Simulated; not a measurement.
# Scatterers in a linear Ag chain, part 2 of 4

Wanted: T(E), conductance and thermopower of the chain with each of a few defects.

DFT PBE, plane waves, PAW; relaxation of a chain's period (the session's first sound run).

So far. Step 2 (Relaxation of atoms and period): The cell's length comes to 2.653 Å with no moment.

## 3. The perfect wire

This step: DFT PBE, plane waves, PAW; channels and complex bands of a perfect chain.

At the relaxed period the Bloch states of the perfect chain are found at each energy: those that move forward count the open channels, and those that decay describe how a disturbance dies away inside the wire itself. An energy step of 0.035 eV is under the 0.039 eV that the program asks for its thermal average at 300 K.

The input, input.yaml:

```yaml
crystal:
  lattice:
    - [7.5, 0.0, 0.0]
    - [0.0, 7.5, 0.0]
    - [0.0, 0.0, 2.6531019302]
  atoms:
    - { symbol: Ag, position: [0.5, 0.5, 0.0] }
kpoints:
  mp_grid: { grid: [1, 1, 31] }
scf:
  occupations: { method: fermi_dirac, width: 0.05 }
hamiltonian:
  xc: pbe
output:
  transmission:
    e_range: [-2, 2]
    de: 0.035
    kmesh: [1, 1]
    reduced_basis: true
    leads: [[0, 0]]
```

Started as:

```
$ dft run input.yaml --threads 4 --pin off --max-ram 8192MiB --backend cpu --events-out ev --progress --plain --runs-dir out
```

Numbers of over 12 decimals in the logs are rounded to 6 here.

Output:

```text
[...]
Crystal: 1 atoms, lattice volume = 149.237 Å³
Basis set: ecut = 420 eV, 3009 PW (Γ)
Bands: 14, of which v1, the nominal top of the filled ones, is band 10 counted from 1 (9 counted from 0)
Symmetry: 16 space group operations
[...]
k-points: 16 of 31
[...]
SCF iter   1: F=—  HF=-7589.215452 eV  |F-HF|=—  |Δ(HF+E_count)|=         —  Δρ=1.34e-3  dr2=2.99e-3  ethr=1.77e-3  ⟨swp⟩=5.1  Hψ=1117  notcnv=0
[...]
SCF iter   6: F=-7589.217812 eV  HF=-7589.217812 eV  |F-HF|=5.26e-10  |Δ(HF+E_count)|=   1.08e-7  Δρ=1.12e-6  dr2=1.60e-9  ethr=3.23e-10  ⟨swp⟩=2.9  Hψ=745  notcnv=0
SCF 1 converged in 6 iterations: F = -7589.217812 eV  dr2 = 1.60e-9
[...]
transmission: 4 of 24 steps passed
transmission: 8 of 24 steps passed
[...]
transmission: 24 of 24 steps passed
SCF converged after 6 iterations
Free energy (F): -7589.217812 eV
[...]
Internal energy: -7589.213889 eV  (E = F + TS)
E sigma→0 (E₀):  -7589.215850 eV
Entropy (-TS):   -0.003923 eV (-3.923 meV/atom)
Fermi energy:    -2.588345 eV
[...]
--- Band table (eV; the first three rows and the last of 16) ---
  k-point 0: bands = [... 6 lower, -5.4196, -4.5482, -4.5482, -3.7191, 0.7233, 0.7233, 2.0964, 3.2861]
  k-point 1: bands = [... 6 lower, -5.4164, -4.5714, -4.5714, -3.7028, 0.7575, 0.7575, 2.1176, 3.3075]
  k-point 2: bands = [... 6 lower, -5.4070, -4.6390, -4.6390, -3.6536, 0.8582, 0.8582, 2.1812, 3.3715]
  k-point 15: bands = [... 6 lower, -5.1014, -5.1009, -4.3548, 1.1918, 3.1656, 5.8015, 5.8015, 6.9879]
--- Transmission ---
  basis      : 497 plane waves across, 4 finite elements along
  points     : 1, standing for a mesh of 1 x 1
  filling    : by the input's occupations and mesh, since the crystals that have channels conduct as metals do. If one of these is a semiconductor, that mesh has misplaced its level
  energies   : 115 from -2.000000 to 1.990000 eV about the Fermi level, 0.035000 eV apart; the leads are filled to 0.000000 eV, and channels, transmission and decay are at -0.005000 eV
  crystal 0  : Ag1, at the sites [0, 0], period 2.6531 Å: whole cells are its period
    offset         : up to 0.0000 Å between an atom of the period and one for which it stands
    filled         : 29.0 meV over the level at which it is neutral
    channels       : 1.000000e0 a spin
    conductance    : 1.3774e14 S/m² at 300 K; may be off by some 0.0 % by where its bands' edges are placed, 0.0 % from the distance to neutral
```

The job ended after 6.3 s (4 threads of Arm Neoverse V2, shared host; peak memory 0.45 GiB).

The column dr2 measures how far the density is from self-consistency, as an energy; F and HF (Harris–Foulkes) agree once it is small.

Numbers from this step:

| Item | Value |
| --- | --- |
| energy at zero smearing | -7589.2159 eV |
| channels at the energy nearest the Fermi level, one spin | 1 |
| conductance of the lead as this run defines it | 1.0000 G₀ |
| band gap | 0 eV |

The open channels of the lead, one spin by energy, zero at the Fermi level:

```tsv
energy (eV)	open channels of the lead, one spin
-2.000	3
-1.895	1
-1.790	1
-1.685	0
-1.615	0
-1.510	0
-1.405	0
-1.300	0
-1.195	0
-1.090	1
-0.985	1
-0.915	1
-0.810	1
-0.705	1
-0.600	1
-0.495	1
-0.390	1
-0.285	1
-0.215	1
-0.110	1
-0.005	1
0.100	1
0.205	1
0.310	1
0.415	1
0.485	1
0.590	1
0.695	1
0.800	1
0.905	1
1.010	1
1.115	1
1.185	1
1.290	1
1.395	1
1.500	1
1.605	1
1.710	1
1.815	1
1.885	1
```

The slowest values at each energy, most degenerate partners merged, listed up to 1.5 1/Å. The Im kz of the slowest decaying states by energy, zero at the Fermi level:

```tsv
energy (eV)	decay 1 (Å⁻¹)	decay 2 (Å⁻¹)	decay 3 (Å⁻¹)	decay 4 (Å⁻¹)
-2.000	0.574	0.777	0.777	1.36
-1.790	0.200	0.498	0.875	0.875
-1.615	0.187	0.276	0.425	0.939
-1.405	0.293	0.317	0.338	1.00
-1.195	0.152	0.370	0.383	1.05
-0.985	0.418	0.433	1.10	1.10
-0.810	0.441	0.479	1.13	1.13
-0.600	0.463	0.529	1.16	1.16
-0.390	0.480	0.573	1.19	1.19
-0.215	0.491	0.606	1.17	1.22
-0.005	0.501	0.642	1.14	1.23
0.205	0.507	0.675	1.12	1.21
0.415	0.509	0.705	1.09	1.19
0.590	0.509	0.727	1.07	1.18
0.800	0.506	0.752	1.04	1.16
1.010	0.5	0.774	1.01	1.14
1.185	0.492	0.791	0.987	1.13
1.395	0.480	0.810	0.957	1.11
1.605	0.465	0.827	0.926	1.09
1.815	0.446	0.843	0.893	1.06
```

By hand: the program gives 1.3774 × 10^14 S/m² over the cell's cross-section of 56.25 Å² = 5.625 × 10^-19 m², so one cell conducts 7.748 × 10^-5 S. Divided by G0 = 2e²/h = 7.748 × 10^-5 S this is 1.000 G0, a resistance of 12.9 kΩ.

At the computed energy nearest the Fermi level there are 1 channel a spin, and the thermal average gives 1.000 G₀.

## 4. Relaxation of the scattering region

This step: DFT PBE, plane waves, PAW; relaxation of a junction in a chain, ends held.

System of this step: linear Ag chain, S placed at the side, top site. The cell holds 13 atoms: 12 Ag and 1 S. Its edges and angles: a = 7.500 Å, b = 7.500 Å, c = 31.837 Å, α = 90.0°, β = 90.0°, γ = 90.0°. Regions: held atoms, 7 atoms (7 Ag); free atoms, 6 atoms (5 Ag and 1 S). Vacuum lies along a and b. The structure's axis is c.

6 atoms at the defect are free to relax, while 7 stay where the perfect chain has them, so that the ends still repeat as a lead.

The input, input.yaml:

```yaml
crystal:
  lattice:
    - [7.5, 0.0, 0.0]
    - [0.0, 7.5, 0.0]
    - [0.0, 0.0, 31.8372231622]
  atoms:
    - { symbol: Ag, position: [0.5, 0.5, 0.0] }
    - { symbol: Ag, position: [0.5, 0.5, 0.083333333] }
    - { symbol: Ag, position: [0.5, 0.5, 0.166666667] }
    - { symbol: Ag, position: [0.5, 0.5, 0.25] }
    - { symbol: Ag, position: [0.5, 0.5, 0.333333333] }
    - { symbol: Ag, position: [0.5, 0.5, 0.416666667] }
    - { symbol: Ag, position: [0.5, 0.5, 0.5] }
    - { symbol: Ag, position: [0.5, 0.5, 0.583333333] }
    - { symbol: Ag, position: [0.5, 0.5, 0.666666667] }
    - { symbol: Ag, position: [0.5, 0.5, 0.75] }
    - { symbol: Ag, position: [0.5, 0.5, 0.833333333] }
    - { symbol: Ag, position: [0.5, 0.5, 0.916666667] }
    - { symbol: S, position: [0.5, 0.823333333, 0.5] }
kpoints:
  mp_grid: { grid: [1, 1, 2] }
scf:
  occupations: { method: fermi_dirac, width: 0.05 }
hamiltonian:
  xc: pbe
relax:
  constraints: [{ sites: [0, 1, 2, 3, 9, 10, 11] }]
  f_tol: 0.03
  max_steps: 40
```

Output:

```text
[...]
Crystal: 13 atoms, lattice volume = 1790.844 Å³
Basis set: ecut = 420 eV, 35075 PW (Γ), exchange–correlation on 108×108×432 points (8 copies of the dense FFT grid, shifted against one another)
Bands: 141, of which v1, the nominal top of the filled ones, is band 117 counted from 1 (116 counted from 0)
Symmetry: 4 space group operations
[...]
k-points: 2
[...]
SCF iter   1: F=—  HF=-91971.555021 eV  |F-HF|=—  |Δ(HF+E_count)|=         —  Δρ=3.26e-3  dr2=1.01e0  ethr=1.77e-3  ⟨swp⟩=7.5  Hψ=1218  notcnv=0  defer=4
[...]
SCF iter   9: F=-91971.488970 eV  HF=-91971.488970 eV  |F-HF|=1.36e-8  |Δ(HF+E_count)|=   2.14e-7  Δρ=2.57e-6  dr2=2.15e-7  ethr=9.62e-9  ⟨swp⟩=4.0  Hψ=665  notcnv=0
SCF 1 converged in 9 iterations: F = -91971.488970 eV  dr2 = 2.15e-7
[...]
relax step   1: F+E_penalty+E_count = -91971.48896972 eV  Δ(F+E_penalty+E_count) = +0.000e0 eV  max|allowed force component| = 1.925e0 eV/Å  Δτ_max = 0.0000 Å  (9 SCF iters, dr2 threshold 2.25e-5 eV, accepted)
[...]
SCF iter   6: F=-91971.854842 eV  HF=-91971.854859 eV  |F-HF|=1.69e-5  |Δ(HF+E_count)|=   2.00e-5  Δρ=2.40e-5  dr2=2.38e-5  ethr=3.87e-8  ⟨swp⟩=4.0  Hψ=897  notcnv=0
SCF 2 converged in 6 iterations: F = -91971.854842 eV  dr2 = 2.38e-5
relax step   2: F+E_penalty+E_count = -91971.85484250 eV  Δ(F+E_penalty+E_count) = -3.659e-1 eV  max|allowed force component| = 8.277e-1 eV/Å  Δτ_max = 0.1945 Å  (6 SCF iters, dr2 threshold 1.00e-4 eV, accepted)
SCF iter   1: F=—  HF=-91972.214504 eV  |F-HF|=—  |Δ(HF+E_count)|=         —  Δρ=2.62e-3  dr2=1.62e-1  ethr=8.30e-4  ⟨swp⟩=5.0  Hψ=623  notcnv=0  defer=24
[...]
SCF iter   6: F=-91972.191341 eV  HF=-91972.191341 eV  |F-HF|=2.34e-7  |Δ(HF+E_count)|=   1.67e-5  Δρ=2.21e-5  dr2=1.15e-5  ethr=1.83e-8  ⟨swp⟩=2.0  Hψ=993  notcnv=0
SCF 3 converged in 6 iterations: F = -91972.191341 eV  dr2 = 1.15e-5
relax step   3: F+E_penalty+E_count = -91972.19134131 eV  Δ(F+E_penalty+E_count) = -3.365e-1 eV  max|allowed force component| = 1.038e0 eV/Å  Δτ_max = 0.1951 Å  (6 SCF iters, dr2 threshold 4.28e-5 eV, accepted)
[... from here on, the SCF cycles and remarks between the steps are left out ...]
relax step   4: F+E_penalty+E_count = -91972.61220870 eV  Δ(F+E_penalty+E_count) = -4.209e-1 eV  max|allowed force component| = 8.401e-1 eV/Å  Δτ_max = 0.1973 Å  (6 SCF iters, dr2 threshold 1.00e-4 eV, accepted)
relax step   5: F+E_penalty+E_count = -91972.97540160 eV  Δ(F+E_penalty+E_count) = -3.632e-1 eV  max|allowed force component| = 5.876e-1 eV/Å  Δτ_max = 0.1903 Å  (6 SCF iters, dr2 threshold 1.00e-4 eV, accepted)
relax step   6: F+E_penalty+E_count = -91973.16907582 eV  Δ(F+E_penalty+E_count) = -1.937e-1 eV  max|allowed force component| = 2.910e-1 eV/Å  Δτ_max = 0.1947 Å  (6 SCF iters, dr2 threshold 1.00e-4 eV, accepted)
relax step   7: F+E_penalty+E_count = -91973.21315262 eV  Δ(F+E_penalty+E_count) = -4.408e-2 eV  max|allowed force component| = 1.454e-1 eV/Å  Δτ_max = 0.2000 Å  (6 SCF iters, dr2 threshold 2.08e-5 eV, accepted)
relax step   8: F+E_penalty+E_count = -91973.23408926 eV  Δ(F+E_penalty+E_count) = -2.094e-2 eV  max|allowed force component| = 4.059e-2 eV/Å  Δτ_max = 0.1938 Å  (6 SCF iters, dr2 threshold 5.19e-6 eV, accepted)
relax step   9: F+E_penalty+E_count = -91973.24506513 eV  Δ(F+E_penalty+E_count) = -1.098e-2 eV  max|allowed force component| = 2.715e-2 eV/Å  Δτ_max = 0.1962 Å  (8 SCF iters, accepted)
relax step  10: F+E_penalty+E_count = -91973.24899342 eV  Δ(F+E_penalty+E_count) = -3.928e-3 eV  max|allowed force component| = 8.128e-2 eV/Å  Δτ_max = 0.1952 Å  (8 SCF iters, accepted)
relax step  11: F+E_penalty+E_count = -91973.24984420 eV  Δ(F+E_penalty+E_count) = -8.508e-4 eV  max|allowed force component| = 3.532e-2 eV/Å  Δτ_max = 0.0775 Å  (5 SCF iters, dr2 threshold 2.96e-6 eV, accepted)
relax step  12: F+E_penalty+E_count = -91973.25005636 eV  Δ(F+E_penalty+E_count) = -2.122e-4 eV  max|allowed force component| = 6.051e-3 eV/Å  Δτ_max = 0.0183 Å  (6 SCF iters, accepted)
relax step  13: F+E_penalty+E_count = -91973.25023803 eV  Δ(F+E_penalty+E_count) = -1.817e-4 eV  max|allowed force component| = 1.334e-2 eV/Å  Δτ_max = 0.0442 Å  (6 SCF iters, accepted)
SCF iter   1: F=—  HF=-91973.251733 eV  |F-HF|=—  |Δ(HF+E_count)|=         —  Δρ=3.52e-4  dr2=2.12e-3  ethr=8.44e-6  ⟨swp⟩=4.0  Hψ=617  notcnv=0  defer=26
[...]
SCF iter   6: F=-91973.250358 eV  HF=-91973.250358 eV  |F-HF|=2.80e-8  |Δ(HF+E_count)|=   8.34e-8  Δρ=1.74e-6  dr2=7.26e-8  ethr=4.27e-11  ⟨swp⟩=4.0  Hψ=896  notcnv=0
SCF 14 converged in 6 iterations: F = -91973.250358 eV  dr2 = 7.26e-8
relax step  14: F+E_penalty+E_count = -91973.25035845 eV  Δ(F+E_penalty+E_count) = -1.204e-4 eV  max|allowed force component| = 1.333e-2 eV/Å  Δτ_max = 0.0536 Å  (6 SCF iters, accepted)
SCF converged after 6 iterations
Free energy (F): -91973.250358 eV
[...]
Internal energy: -91973.213926 eV  (E = F + TS)
E sigma→0 (E₀):  -91973.232142 eV
Entropy (-TS):   -0.036433 eV (-2.803 meV/atom)
Fermi energy:    -2.441959 eV
[...]
--- Forces (eV/Å), atoms counted from 1 ---
  atom   1  Ag     0.00000000     0.00005301     0.00000000
  atom   2  Ag     0.00000000     0.00005694    -0.00548702
  atom   3  Ag     0.00000000    -0.00126056     0.02702900
  atom   4  Ag     0.00000000     0.00209664     0.40342630
  atom   5  Ag     0.00000000    -0.00036219    -0.00153778
  atom   6  Ag    -0.00000000     0.00037609    -0.00512723
  atom   7  Ag     0.00000000    -0.01332709     0.00000000
  atom   8  Ag    -0.00000000     0.00037609     0.00512723
  atom   9  Ag     0.00000000    -0.00036219     0.00153778
  atom  10  Ag     0.00000000     0.00209664    -0.40342630
  atom  11  Ag     0.00000000    -0.00126056    -0.02702900
  atom  12  Ag     0.00000000     0.00005694     0.00548702
  atom  13  S      0.00000000     0.01147920     0.00000000
  max |Σ_I F_I| component: 1.90e-5 eV/Å
--- Relaxed structure (14 steps of the walk, 14 accepted, 0 SCFs on fresh bases) ---
  F+E_penalty+E_count = -91973.25035845 eV   max|allowed force component| = 1.333e-2 eV/Å
  atoms:
    - { symbol: Ag, position: [0.5, 0.5, 0.0] }
    - { symbol: Ag, position: [0.5, 0.5, 0.083333333] }
    - { symbol: Ag, position: [0.5, 0.5, 0.166666667] }
    - { symbol: Ag, position: [0.5, 0.5, 0.250000] }
    - { symbol: Ag, position: [0.5, 0.496247, 0.338028] }
    - { symbol: Ag, position: [0.5, 0.512281, 0.425642] }
    - { symbol: Ag, position: [0.5, 0.288687, 0.500000] }
    - { symbol: Ag, position: [0.5, 0.512281, 0.574358] }
    - { symbol: Ag, position: [0.5, 0.496247, 0.661972] }
    - { symbol: Ag, position: [0.5, 0.5, 0.750000] }
    - { symbol: Ag, position: [0.5, 0.5, 0.833333] }
    - { symbol: Ag, position: [0.5, 0.5, 0.916666667] }
    - { symbol: S, position: [0.5, 0.599128, 0.500000] }
```

Wall time 71 s (4 threads); peak memory 2.4 GiB; 4.6 min of CPU time.

Step by step:

```tsv
step	energy less that of the first step (eV)	largest force component (eV/Å)
1	0.0000	1.9249
2	-0.3659	0.8277
3	-0.7024	1.0381
4	-1.1232	0.8401
5	-1.4864	0.5876
6	-1.6801	0.2910
7	-1.7242	0.1454
8	-1.7451	0.0406
9	-1.7561	0.0272
10	-1.7600	0.0813
11	-1.7609	0.0353
12	-1.7611	0.0061
13	-1.7613	0.0133
14	-1.7614	0.0133
```

Forces are held to the 4 operations that the run works with; a distortion that breaks them can't arise in this run.

The atoms that moved most (Å):

```tsv
atom	dx	dy	dz	length
S13	0.000	-1.682	0.000	1.682
Ag7	0.000	-1.585	0.000	1.585
Ag8	0.000	0.092	-0.286	0.300
Ag6	0.000	0.092	0.286	0.300
Ag9	0.000	-0.028	-0.149	0.152
Ag5	0.000	-0.028	0.149	0.152
```

Numbers from this step:

| Item | Value |
| --- | --- |
| energy at zero smearing | -91973.2321 eV |

The largest force component on a free atom ends at 0.013 eV/Å, under the limit of 0.03. S ends nearest to Ag at 2.33 Å, Ag at 2.46 Å and Ag at 2.46 Å. 1 atom of the wire itself, hydrogen apart, moved by over 0.45 Å, up to 1.58 Å.

[end of part 2 of 4]

[Logs are printed without paths, hosts, clocks, repeated set-up lines and the standing remarks that a program may print on its own settings, such as how far it seeks lower states.]

[Hosts, paths, dates, database ids (printed as entryN), source tags and the programs' standing remarks are cut or masked in the printed files.]
